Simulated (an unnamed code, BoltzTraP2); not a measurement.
# GeF2 (invented, started as CdI2): band edges, effective masses and transport

How do electrons and holes move in GeF2 (invented, started as CdI2)? Find the band edges, their curvature and the transport coefficients against doping.

Main program and level: unnamed code; DFT LDA, scalar-relativistic, plane waves, PAW.

### Step 1. Starting point

The structure is trigonal, space group P-3m1 (No. 164). The conventional cell has a = 2.913 Å, b = 2.913 Å, c = 5.279 Å, α = 90.00°, β = 90.00°, γ = 120.00°. Ge has 6 F at 2.06 Å nearest. F has 3 Ge at 2.06 Å nearest. Farther neighbours and most contacts between anions are not listed.

### Step 2. A first look on a coarse mesh

A cheap first run: it tells metal from semiconductor and sets the mesh and the occupations of what follows.

input.yaml reads:

```yaml
crystal:
  lattice:
    - [2.913278, 0.0, 0.0]
    - [-1.456639, 2.522973, 0.0]
    - [0.0, 0.0, 5.27868]
  atoms:
    - { symbol: Ge, position: [0.0, 0.0, 0.0] }
    - { symbol: F, position: [0.333333, 0.666667, 0.22531] }
    - { symbol: F, position: [0.666667, 0.333333, 0.77469] }
kpoints:
  mp_grid: { grid: [9, 9, 4] }
hamiltonian:
  xc: lda
scf:
  occupations: { method: gaussian, width: 0.1 }
output:
  forces: true
  stress: true
  eigenvalues: true
```

Command:

```bash
$ dft run input.yaml --threads 2 --pin off --max-ram 5120MiB --backend cpu --events-out ev --progress --plain --runs-dir out
```

Numbers of over 12 decimals in the logs are rounded to 6 here.

The program printed:

```text
Warning: the atoms were moved onto the symmetric positions of the space group found under crystal.symmetry.tolerance 1.0e-5 (fractional; no operation is sought that the atoms, as they stand in a round, miss by more than twice it, and no atom is moved by as much as it), and the run uses the moved positions. Before a round's move an operation carried an atom to 2.91e-6 Å from where it should land, the largest such dist [...]
Engine: dft, aarch64-unknown-linux-gnu
Pseudopotentials: kind: paw
Pseudopotential: Ge, paw, valence charge 14, recommended cutoff 420 eV (normal), Ge.paw
Pseudopotential: F, paw, valence charge 7, recommended cutoff 420 eV (normal), F.paw
Functional definition: SPW92
  exchange = slater_x
  correlation = pw_c
Crystal: 3 atoms, lattice volume = 38.799 Å³
Basis set: ecut = 420 eV, 749 PW (Γ)
Bands: 18, of which v1, the nominal top of the filled ones, is band 14 counted from 1 (13 counted from 0)
Symmetry: 12 space group operations
Space group: P-3m1 (ITA 164), of the structure as read, at distance tolerance 3.4e-5 Å
k-points: 43 of 324
Non-local potential: Ge, projectors of the file, l = 0: 2, l = 1: 2, l = 2: 3, l = 3: 1
Non-local potential: F, projectors of the file, l = 0: 2, l = 1: 2, l = 2: 1
PAW form: soft (Blöchl's): semilocal exchange-correlation on the pseudo side does not see the compensation charge
PAW frozen core: Ge, regenerated for the run's functional, and the local potential with it (the file was generated under x = pbe(κ = 0.804, μ = 0.219515), c = pbe(β = 0.066725))
PAW frozen core: F, regenerated for the run's functional, and the local potential with it (the file was generated under x = pbe(κ = 0.804, μ = 0.219515), c = pbe(β = 0.066725))
PAW one-centre angular grid: Ge, 590 points (default); XC on 64 Gauss nodes
PAW one-centre angular grid: F, 110 points (default); XC on 64 Gauss nodes
Initial density: superposition of atomic densities (neutral atoms: chi_scale 0, normalization atom), corrected by the library's trained network
Initial wavefunctions: pseudopotential atomic-orbital guess
Functional: x = slater, c = lda
SCF iter   1: F=—  HF=-5801.666521 eV  |F-HF|=—  |Δ(HF+E_count)|=         —  Δρ=1.80e-2  dr2=1.00e-1  ethr=1.77e-3  ⟨swp⟩=5.8  Hψ=3847  notcnv=0
preconditioner: auto → none  [insulator: Δε(μ)=1.682 eV  Ē_g=21.776 eV  σ=0.100 eV  W_gap=1.00  n_scr=10 (ndim 8)  ℏωp=31.5 eV  f_vac=0.231  D(μ)=0.00/eV (n_scr^D=0)  ε∞_Penn≈3.1]
SCF iter   2: F=—  HF=-5801.647828 eV  |F-HF|=—  |Δ(HF+E_count)|=   1.87e-2  Δρ=1.27e-2  dr2=3.34e-2  ethr=3.57e-4  ⟨swp⟩=2.1  Hψ=1534  notcnv=0
SCF iter   3: F=—  HF=-5801.638462 eV  |F-HF|=—  |Δ(HF+E_count)|=   9.37e-3  Δρ=3.74e-3  dr2=1.90e-3  ethr=1.19e-4  ⟨swp⟩=2.2  Hψ=1224  notcnv=0
SCF iter   4: F=—  HF=-5801.638232 eV  |F-HF|=—  |Δ(HF+E_count)|=   2.29e-4  Δρ=4.46e-4  dr2=2.28e-5  ethr=6.80e-6  ⟨swp⟩=2.3  Hψ=1093  notcnv=0
SCF iter   5: F=—  HF=-5801.638242 eV  |F-HF|=—  |Δ(HF+E_count)|=   9.60e-6  Δρ=4.91e-5  dr2=4.64e-7  ethr=8.13e-8  ⟨swp⟩=2.4  Hψ=1263  notcnv=0
SCF iter   6: F=-5801.638242 eV  HF=-5801.638242 eV  |F-HF|=1.42e-8  |Δ(HF+E_count)|=   9.37e-8  Δρ=8.63e-6  dr2=1.86e-8  ethr=3.57e-10  ⟨swp⟩=6.7  Hψ=3678  notcnv=0
SCF 1 converged in 6 iterations: F = -5801.638242 eV  dr2 = 1.86e-8
  greatest PAW one-centre occupation: 0.999 electrons in one spin orbital (limit 2), on the Ge atom at site 0 (counted from 0), in its partial waves of l = 2
SCF converged after 6 iterations
Free energy (F): -5801.638242 eV
Harris-Foulkes:  -5801.638242 eV  (|F-HF|=1.42e-8)
Internal energy: -5801.638242 eV  (E = F + TS)
E sigma→0 (E₀):  -5801.638242 eV
Fermi energy:    7.796080 eV
--- Per-component energies (eV) ---
  E_band       = -243.321126
  E_kinetic    = 528.803807
  E_local      = -4152.607455  (includes V_loc(G=0)·N_el)
  E_nonlocal   = 567.752132
  E_hartree    = 1758.942984
  E_xc         = -234.147648
  E_vxc        = -270.526078  (∫ρ·V_xc dr)
  E_paw        = -2307.680193  (= ΣΔE_a)
  E_vpaw       = -434.638410  (= ΣTr[D̂ρ^β])
  E_aug_tail   = 0.004140  (compensation charges beyond the density's cutoff)
  E_ewald      = -1964.840839
  E_core_change = 2.134830  (= ΣΔE_core)
  E_smearing   = -0.000000  (= −TS)
  E_closure    = 0.000000  (closes the sum)
  Σ components = -5801.638242   (vs F -5801.638242, Δ=0.00e0)
--- Forces (eV/Å), atoms counted from 1 ---
  atom   1  Ge     0.00000000    -0.00000000     0.00000000
  atom   2  F      0.00000000    -0.00000000     2.52081177
  atom   3  F     -0.00000000     0.00000000    -2.52081177
  max |Σ_I F_I| component: 9.25e-18 eV/Å
--- Stress (GPa, compression-positive) ---
       39.448284      -0.000000       0.000000
        0.000000      39.448284       0.000000
        0.000000       0.000000      23.893992
  P = ⅓ Tr σ = 34.2635 GPa (342.635 kbar)
--- Band table (eV; the first three rows and the last of 43) ---
  k-point 0: bands = [... 10 lower, 1.2216, 1.2703, 1.2703, 4.0779, 9.2481, 13.8436, 15.3619, 15.3619]
  k-point 1: bands = [... 10 lower, 1.2118, 1.2804, 1.2804, 4.4488, 8.9564, 14.4097, 15.3530, 15.3530]
  k-point 2: bands = [... 10 lower, 1.2044, 1.2879, 1.2879, 4.8028, 8.6605, 15.2013, 15.3440, 15.3440]
  k-point 42: bands = [... 10 lower, -0.6481, 1.0582, 1.0582, 6.9277, 10.6442, 10.6442, 13.6933, 18.3886]
```

It took 1.4 s on 2 threads of Arm Neoverse V1, shared host; peak memory 0.29 GiB; 2.2 s of CPU time.

In the SCF lines HF is the Harris–Foulkes energy and dr2 the Hartree energy of the density residual, in eV; the loop may stop once dr2 is under the threshold and the program's other checks hold. Hψ counts applications of the Hamiltonian.

A gap read on the k-mesh alone can miss the band edges.

This step gave:

* free energy: -5801.6382 eV
* pressure: 34.26 GPa
* energy per atom: -1933.8794 eV
* volume per atom: 12.93 Å³
* VBM k: 0.3333, 0.3333, -0.5
* CBM k: 0, 0, -0.5
* gap on the ground-state mesh: 1.733 eV
* direct gap on the ground-state mesh: 2.757 eV

Force by atom:

| atom | x (eV/Å) | y (eV/Å) | z (eV/Å) | size |
| --- | --- | --- | --- | --- |
| Ge1 | 0.00 | 0.00 | 0.00 | 0.00 |
| F2 | 0.00 | 0.00 | 2.52 | 2.52 |
| F3 | 0.00 | 0.00 | -2.52 | 2.52 |

The cell starts compressed (34.3 GPa), and the mesh shows a gap of 1.73 eV.

### Step 3. Rough relaxation

The start is far from rest, so a rough relaxation on the coarse mesh comes first.

input.yaml, as its differences from that of step 2:

```diff
@@ -19 +19,6 @@
   eigenvalues: true
+relax:
+  adjacent_minimum: "off"
+  f_tol: 0.05
+  max_steps: 80
+  cell: { stress_tol: 0.5 }
```

The program printed:

```text
[...]
Crystal: 3 atoms, lattice volume = 38.799 Å³
Basis set: ecut = 420 eV, 749 PW (Γ)
Bands: 18, of which v1, the nominal top of the filled ones, is band 14 counted from 1 (13 counted from 0)
Symmetry: 12 space group operations
[...]
k-points: 43 of 324
[...]
SCF iter   1: F=—  HF=-5801.666521 eV  |F-HF|=—  |Δ(HF+E_count)|=         —  Δρ=1.80e-2  dr2=1.00e-1  ethr=1.77e-3  ⟨swp⟩=5.8  Hψ=3847  notcnv=0
[...]
SCF iter   6: F=-5801.638242 eV  HF=-5801.638242 eV  |F-HF|=1.42e-8  |Δ(HF+E_count)|=   9.35e-8  Δρ=8.63e-6  dr2=1.86e-8  ethr=3.57e-10  ⟨swp⟩=6.7  Hψ=3687  notcnv=0
SCF 1 converged in 6 iterations: F = -5801.638242 eV  dr2 = 1.86e-8
[...]
relax step   1: F+E_penalty+E_count = -5801.63824217 eV  Δ(F+E_penalty+E_count) = +0.000e0 eV  max|allowed force component| = 2.521e0 eV/Å  Δτ_max = 0.0000 Å  P = +34.264 GPa  Ω = 38.799 Å³  (6 SCF iters, dr2 threshold 1.00e-7 eV, accepted)
Crystal: 3 atoms, lattice volume = 42.775 Å³
Basis set: ecut = 420 eV, 845 PW (Γ)
[...]
iter 1 solved again at ethr=3.29e-4 eV; its pass at ethr=3.10e-3 eV (dr2=9.22e-2 eV) is discarded
[...]
SCF iter   7: F=-5802.384759 eV  HF=-5802.384759 eV  |F-HF|=1.28e-9  |Δ(HF+E_count)|=   4.05e-8  Δρ=5.98e-6  dr2=5.26e-9  ethr=1.06e-9  ⟨swp⟩=2.6  Hψ=2906  notcnv=0
SCF 2 converged in 7 iterations: F = -5802.384759 eV  dr2 = 5.26e-9
relax step   2: F+E_penalty+E_count = -5802.38475918 eV  Δ(F+E_penalty+E_count) = -7.465e-1 eV  max|allowed force component| = 6.992e-1 eV/Å  Δτ_max = 0.0328 Å  P = +12.431 GPa  Ω = 42.775 Å³  energy of the carried Pulay correction = -2.085e-2 eV  (7 SCF iters, dr2 threshold 3.00e-7 eV, accepted)
Crystal: 3 atoms, lattice volume = 45.853 Å³
Basis set: ecut = 420 eV, 917 PW (Γ)
[...]
SCF iter   6: F=-5802.608141 eV  HF=-5802.608141 eV  |F-HF|=1.21e-7  |Δ(HF+E_count)|=   7.08e-7  Δρ=1.59e-5  dr2=4.91e-8  ethr=1.07e-9  ⟨swp⟩=5.7  Hψ=3579  notcnv=0
SCF 3 converged in 6 iterations: F = -5802.608141 eV  dr2 = 4.91e-8
relax step   3: F+E_penalty+E_count = -5802.60814067 eV  Δ(F+E_penalty+E_count) = -2.234e-1 eV  max|allowed force component| = 6.121e-2 eV/Å  Δτ_max = 0.0131 Å  P = +1.843 GPa  Ω = 45.853 Å³  energy of the carried Pulay correction = -3.566e-2 eV  (6 SCF iters, dr2 threshold 3.00e-7 eV, accepted)
[... from here on, the SCF cycles and remarks between the steps are left out ...]
relax step   4: F+E_penalty+E_count = -5802.66259245 eV  Δ(F+E_penalty+E_count) = -5.445e-2 eV  max|allowed force component| = 4.737e-2 eV/Å  Δτ_max = 0.0261 Å  P = -1.218 GPa  Ω = 45.363 Å³  energy of the carried Pulay correction = -3.337e-2 eV  (6 SCF iters, dr2 threshold 3.00e-7 eV, accepted)
relax step   5: F+E_penalty+E_count = -5802.69917767 eV  Δ(F+E_penalty+E_count) = -3.659e-2 eV  max|allowed force component| = 1.692e-2 eV/Å  Δτ_max = 0.0499 Å  P = -0.724 GPa  Ω = 43.347 Å³  energy of the carried Pulay correction = -2.369e-2 eV  (6 SCF iters, dr2 threshold 3.00e-7 eV, accepted)
relax step   6: F+E_penalty+E_count = -5802.72348170 eV  Δ(F+E_penalty+E_count) = -2.430e-2 eV  max|allowed force component| = 1.814e-2 eV/Å  Δτ_max = 0.0503 Å  P = +0.205 GPa  Ω = 41.276 Å³  energy of the carried Pulay correction = -1.323e-2 eV  (6 SCF iters, dr2 threshold 3.00e-7 eV, accepted)
relax step   7: F+E_penalty+E_count = -5802.72713253 eV  Δ(F+E_penalty+E_count) = -3.651e-3 eV  max|allowed force component| = 8.445e-3 eV/Å  Δτ_max = 0.0156 Å  P = +0.184 GPa  Ω = 40.705 Å³  energy of the carried Pulay correction = -1.026e-2 eV  (7 SCF iters, accepted)
relax step   8: F+E_penalty+E_count = -5802.90989909 eV  Δ(F+E_penalty+E_count) = -1.828e-1 eV  max|allowed force component| = 1.576e-2 eV/Å  Δτ_max = 0.0000 Å  P = +5.626 GPa  Ω = 40.705 Å³  stress off target by 8.22e0 GPa  SCF on the basis re-selected at this cell (its energy is not comparable with the rows above)  (7 SCF iters)
relax step   9: F+E_penalty+E_count = -5803.00922251 eV  Δ(F+E_penalty+E_count) = -9.932e-2 eV  max|allowed force component| = 2.816e-2 eV/Å  Δτ_max = 0.0515 Å  P = +1.698 GPa  Ω = 41.811 Å³  energy of the carried Pulay correction = -6.055e-3 eV  (6 SCF iters, dr2 threshold 3.00e-7 eV, accepted)
relax step  10: F+E_penalty+E_count = -5803.00469825 eV  Δ(F+E_penalty+E_count) = +4.524e-3 eV  max|allowed force component| = 2.049e-2 eV/Å  Δτ_max = 0.0648 Å  P = -1.521 GPa  Ω = 43.262 Å³  energy of the carried Pulay correction = -1.658e-2 eV  (6 SCF iters, dr2 threshold 3.00e-7 eV, accepted)
relax step  11: F+E_penalty+E_count = -5803.01449259 eV  Δ(F+E_penalty+E_count) = -9.794e-3 eV  max|allowed force component| = 6.966e-4 eV/Å  Δτ_max = 0.0207 Å  P = +0.035 GPa  Ω = 42.685 Å³  energy of the carried Pulay correction = -1.206e-2 eV  (6 SCF iters, dr2 threshold 3.00e-7 eV, accepted)
relax step  12: F+E_penalty+E_count = -5803.04353361 eV  Δ(F+E_penalty+E_count) = -2.904e-2 eV  max|allowed force component| = 1.114e-3 eV/Å  Δτ_max = 0.0000 Å  P = +0.644 GPa  Ω = 42.685 Å³  stress off target by 1.23e0 GPa  SCF on the basis re-selected at this cell (its energy is not comparable with the rows above)  (6 SCF iters)
relax step  13: F+E_penalty+E_count = -5803.05299673 eV  Δ(F+E_penalty+E_count) = -9.463e-3 eV  max|allowed force component| = 1.028e-2 eV/Å  Δτ_max = 0.0103 Å  P = +0.111 GPa  Ω = 41.941 Å³  energy of the carried Pulay correction = +3.732e-3 eV  (6 SCF iters, dr2 threshold 3.00e-7 eV, accepted)
[...]
SCF iter   5: F=-5803.050822 eV  HF=-5803.050822 eV  |F-HF|=1.82e-11  |Δ(HF+E_count)|=   2.95e-8  Δρ=1.11e-6  dr2=1.01e-10  ethr=1.07e-11  ⟨swp⟩=4.0  Hψ=2536  notcnv=0
SCF 14 converged in 5 iterations: F = -5803.050822 eV  dr2 = 1.01e-10
relax step  14: F+E_penalty+E_count = -5803.05082201 eV  Δ(F+E_penalty+E_count) = +2.175e-3 eV  max|allowed force component| = 9.712e-3 eV/Å  Δτ_max = 0.0000 Å  P = +0.127 GPa  Ω = 41.941 Å³  stress off target by 3.40e-1 GPa  SCF on the basis re-selected at this cell (its energy is not comparable with the rows above)  (5 SCF iters)
basis re-selected at this cell: Δ(F+E_penalty+E_count) = +2.175e-3 eV, ΔP = +0.016 GPa vs the last step (what re-selecting the basis moved, of the pressure what is left beyond the Pulay correction that the steps carried, after the strain that the cell walked since its last selection, with what the two solves' SCF thresholds leave and, on support functions, any second-order correction that the steps lacked; it is no measure of the basis error at this ecutwfc). The dense FFT grid was sized anew with the basis: this SCF ran on 24×24×27 points, the steps before it on 24×24×30, so part of this shift can come from that change (see relax.cell in the input reference). [rest of the remark cut]
SCF converged after 5 iterations
Free energy (F): -5803.050822 eV
[...]
Internal energy: -5803.050822 eV  (E = F + TS)
E sigma→0 (E₀):  -5803.050822 eV
Fermi energy:    5.718378 eV
[...]
--- Forces (eV/Å), atoms counted from 1 ---
  atom   1  Ge     0.00000000     0.00000000     0.00000000
  atom   2  F      0.00000000     0.00000000    -0.00971156
  atom   3  F      0.00000000     0.00000000     0.00971156
  max |Σ_I F_I| component: 9.25e-18 eV/Å
--- Stress (GPa, compression-positive) ---
        0.339793      -0.000000      -0.000000
        0.000000       0.339793      -0.000000
       -0.000000      -0.000000      -0.299734
  P = ⅓ Tr σ = 0.1266 GPa (1.266 kbar)
--- Band table (eV; the first three rows and the last of 43) ---
  k-point 0: bands = [... 10 lower, 0.8909, 0.8909, 1.6398, 2.0803, 8.3032, 11.1739, 11.1739, 14.6851]
  k-point 1: bands = [... 10 lower, 0.8682, 0.8682, 1.0795, 2.8277, 7.4309, 11.1455, 11.1455, 16.5040]
  k-point 2: bands = [... 10 lower, 0.7855, 0.8069, 0.8069, 3.4116, 6.5906, 11.1202, 11.1202, 18.1778]
  k-point 42: bands = [... 10 lower, -0.0617, 1.8440, 1.8440, 4.8422, 8.8294, 10.6467, 10.6467, 15.7265]
--- Relaxed structure (11 steps of the walk, 11 accepted, 3 SCFs on fresh bases) ---
  F+E_penalty+E_count = -5803.05082201 eV   max|allowed force component| = 9.712e-3 eV/Å   (the final SCF, on the basis selected at the relaxed cell)
  cell:  # Å, volume = 41.9412 Å³
    - [3.508079, 0, -1.085307862990262e-17]
    - [-1.754040, 3.038086, 5.426539314951308e-18]
    - [-1.966510794199976e-17, 0, 3.935246]
  atoms:
    - { symbol: Ge, position: [0, 0, -3.2862826994188075e-19] }
    - { symbol: F, position: [0.333333, 0.666667, 0.239766] }
    - { symbol: F, position: [0.666667, 0.333333, 0.760234] }
```

Run time: 14 s. Hardware: 2 threads; peak memory 0.32 GiB; 27 s of CPU time.

Step by step:

| step | energy less that of the first step (eV) | largest force component (eV/Å) | pressure (GPa) | volume (Å³) |
| --- | --- | --- | --- | --- |
| 1 | 0.0000 | 2.5208 | 34.26 | 38.80 |
| 2 | -0.7465 | 0.6992 | 12.43 | 42.77 |
| 3 | -0.9699 | 0.0612 | 1.84 | 45.85 |
| 4 | -1.0243 | 0.0474 | -1.22 | 45.36 |
| 5 | -1.0609 | 0.0169 | -0.72 | 43.35 |
| 6 | -1.0852 | 0.0181 | 0.21 | 41.28 |
| 7 | -1.0889 | 0.0084 | 0.18 | 40.70 |
| 8* | -1.2717 | 0.0158 | 5.63 | 40.70 |
| 9 | -1.3710 | 0.0282 | 1.70 | 41.81 |
| 10 | -1.3665 | 0.0205 | -1.52 | 43.26 |
| 11 | -1.3763 | 0.0007 | 0.04 | 42.68 |
| 12* | -1.4053 | 0.0011 | 0.64 | 42.68 |
| 13 | -1.4148 | 0.0103 | 0.11 | 41.94 |
| 14* | -1.4126 | 0.0097 | 0.13 | 41.94 |

Relaxation steps marked * repeat the geometry before them on a plane-wave basis chosen anew for their cell, so energy and pressure can jump there.

Forces are held to the 12 operations that the run works with; a distortion that breaks them can't arise in this run.

| cell as run | before | after | change |
| --- | --- | --- | --- |
| a (Å) | 2.913 | 3.508 | +20.4 % |
| b (Å) | 2.913 | 3.508 | +20.4 % |
| c (Å) | 5.279 | 3.935 | -25.5 % |
| volume (Å³/atom) | 12.93 | 13.98 | +8.1 % |

The atoms that moved most (Å, as changes of fractional coordinates times the final cell):

| atom | dx | dy | dz | length |
| --- | --- | --- | --- | --- |
| F2 | 0.000 | 0.000 | 0.057 | 0.057 |
| F3 | 0.000 | 0.000 | -0.057 | 0.057 |

The relaxed structure:

```xyz
3
Lattice="3.5081 0.0000 0.0000 -1.7540 3.0381 0.0000 0.0000 0.0000 3.9352" Properties=species:S:1:pos:R:3 pbc="T T T"
Ge    0.0000    0.0000    0.0000
F     0.0000    2.0254    0.9435
F     1.7540    1.0127    2.9917
```

Numbers from this step:

```yaml
free_energy: -5803.0508 eV
pressure: 0.1266 GPa
energy_per_atom: -1934.3503 eV
volume_per_atom: 13.98 Å³
gap_on_the_ground_state_mesh: 1.748 eV
direct_gap_on_the_ground_state_mesh: 3.179 eV
```

The relaxation ends with a largest force component of 0.0097 eV/Å and a pressure of 0.13 GPa.

### Step 4. Relaxation

Band edges move by tens of meV for each per cent of volume, so cell and ions are relaxed before anything is read from the bands.

input.yaml reads:

```yaml
crystal:
  lattice:
    - [3.5080791302, 0.0, 0.0]
    - [-1.7540395651, 3.0380856452, 0.0]
    - [0.0, 0.0, 3.9352460372]
  atoms:
    - { symbol: Ge, position: [0.0, 0.0, 0.0] }
    - { symbol: F, position: [0.3333333333, 0.6666666667, 0.2397655316] }
    - { symbol: F, position: [0.6666666667, 0.3333333333, 0.7602344684] }
kpoints:
  mp_grid: { grid: [9, 9, 8] }
hamiltonian:
  xc: lda
scf:
  occupations: { method: gaussian, width: 0.02 }
output:
  forces: true
  stress: true
  eigenvalues: true
relax:
  adjacent_minimum: "off"
  f_tol: 0.005
  max_steps: 80
  cell: { stress_tol: 0.05 }
```

The program printed:

```text
[...]
Crystal: 3 atoms, lattice volume = 41.941 Å³
Basis set: ecut = 420 eV, 823 PW (Γ)
Bands: 18, of which v1, the nominal top of the filled ones, is band 14 counted from 1 (13 counted from 0)
Symmetry: 12 space group operations
[...]
k-points: 81 of 648
[...]
k-point 80: bands = [... 10 lower, 0.0788, 2.0322, 2.0322, 4.9807, 8.7811, 10.8549, 10.8549, 15.8932]
--- Relaxed structure (5 steps of the walk, 5 accepted, 3 SCFs on fresh bases) ---
[...]
cell:  # Å, volume = 41.4215 Å³
    - [3.525708, 0, 0.0]
    - [-1.762854, 3.053353, 0]
    - [0.0, 0, 3.847710]
  atoms:
    - { symbol: Ge, position: [0, 0, 0] }
    - { symbol: F, position: [0.333333, 0.666667, 0.240237] }
    - { symbol: F, position: [0.666667, 0.333333, 0.759763] }
[key lines of the parts left out:]
SCF converged after 5 iterations
Free energy (F): -5803.052237 eV
Fermi energy:    5.830243 eV
P = ⅓ Tr σ = -0.0087 GPa (-0.087 kbar)
```

The job ended after 14 s (2 threads; peak memory 0.35 GiB).

Step by step:

| step | energy less that of the first step (eV) | largest force component (eV/Å) | pressure (GPa) | volume (Å³) |
| --- | --- | --- | --- | --- |
| 1 | 0.0000 | 0.0098 | 0.12 | 41.94 |
| 2 | -0.0009 | 0.0063 | -0.04 | 41.91 |
| 3 | -0.0022 | 0.0028 | -0.03 | 41.70 |
| 4* | -0.0011 | 0.0026 | -0.08 | 41.70 |
| 5 | -0.0022 | 0.0017 | -0.02 | 41.51 |
| 6* | -0.0011 | 0.0016 | -0.04 | 41.51 |
| 7 | -0.0016 | 0.0004 | 0.00 | 41.42 |
| 8* | -0.0012 | 0.0004 | -0.01 | 41.42 |

Relaxation steps marked * repeat the geometry before them on a plane-wave basis chosen anew for their cell, so energy and pressure can jump there.

Forces are held to the 12 operations that the run works with; a distortion that breaks them can't arise in this run.

| conventional cell, symmetrised | before | after | change |
| --- | --- | --- | --- |
| a (Å) | 3.508 | 3.526 | +0.5 % |
| b (Å) | 3.508 | 3.526 | +0.5 % |
| c (Å) | 3.935 | 3.848 | -2.2 % |
| volume (Å³/atom) | 13.98 | 13.81 | -1.2 % |

The relaxed structure:

```cif
data_structure
_symmetry_space_group_name_H-M 'P 1'
_symmetry_Int_Tables_number 1
_cell_length_a 3.5257
_cell_length_b 3.5257
_cell_length_c 3.8477
_cell_angle_alpha 90.000
_cell_angle_beta 90.000
_cell_angle_gamma 120.000
_cell_volume 41.42
loop_
_atom_site_label
_atom_site_type_symbol
_atom_site_fract_x
_atom_site_fract_y
_atom_site_fract_z
_atom_site_occupancy
Ge1 Ge 0.00000 0.00000 0.00000 1
F2 F 0.33333 0.66667 0.24024 1
F3 F 0.66667 0.33333 0.75976 1
```

This step gave:

```yaml
free_energy: -5803.0522 eV
pressure: -0.008748 GPa
energy_per_atom: -1934.3507 eV
volume_per_atom: 13.81 Å³
gap_on_the_ground_state_mesh: 1.699 eV
direct_gap_on_the_ground_state_mesh: 3.114 eV
```

The relaxation ends with a largest force component of 4.4e-4 eV/Å and a pressure of -0.01 GPa.

(Continued in part 2 of 3.)

[Launcher and loader lines and one remark on files are left out of these logs.]

[Logs are printed without paths, hosts, clocks, repeated set-up lines and the standing remarks that a program may print on its own settings, such as how far it seeks lower states.]

[Hosts, paths, dates, database ids (printed as entryN), source tags and the programs' standing remarks are cut or masked in the printed files.]
